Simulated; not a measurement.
Computed results, one entry a study.

```json
{"subject": "(AlAs)2(MgSe)2 [001] superlattice, started as zinc blende: the cell at rest", "lattice_ang": [[2.8435, 2.8435, 0.0], [-2.89, 2.89, -0.0], [0.0, -0.0, 11.6295]], "atoms": [["Al", 0.0, 1.0, 0.0118], ["Al", 0.5, 0.5, 0.2487], ["As", 0.5, 0.0, 0.1246], ["As", 1.0, 0.5, 0.3609], ["Mg", 1.0, 0.0, 0.4879], ["Mg", 0.5, 0.5, 0.7493], ["Se", 0.5, 0.0, 0.6281], ["Se", 1.0, 0.5, 0.8887]], "method": "DFT LDA, scalar-relativistic, plane waves, PAW", "program": "unnamed code", "settings_of_one_run": "cutoff 420 eV, 8×8×4 k-mesh, fixed occupations", "cost": "4 runs, 82 s in all on 4 threads of Intel Xeon Platinum 8559C (Emerald Rapids), shared host (the runs of this entry)", "notes": "The structure was built from a prototype and need not be the compound’s stable phase. The starting cell was built on a prototype and not taken from a measurement, so the phase need not exist.", "results": {"space_group_after_relaxation_within_0p01_a": "Pmm2", "lattice_constant_a": "4.021 Å", "lattice_constant_b": "4.087 Å", "lattice_constant_c": "11.629 Å", "volume_per_atom": "23.9 Å³", "gap_on_the_k_mesh": "0.486 eV"}}
```

[Logs are printed without paths, hosts, clocks, repeated set-up lines and the standing remarks that a program may print on its own settings, such as how far it seeks lower states.]

[Hosts, paths, dates, database ids (printed as entryN), source tags and the programs' standing remarks are cut or masked in the printed files.]
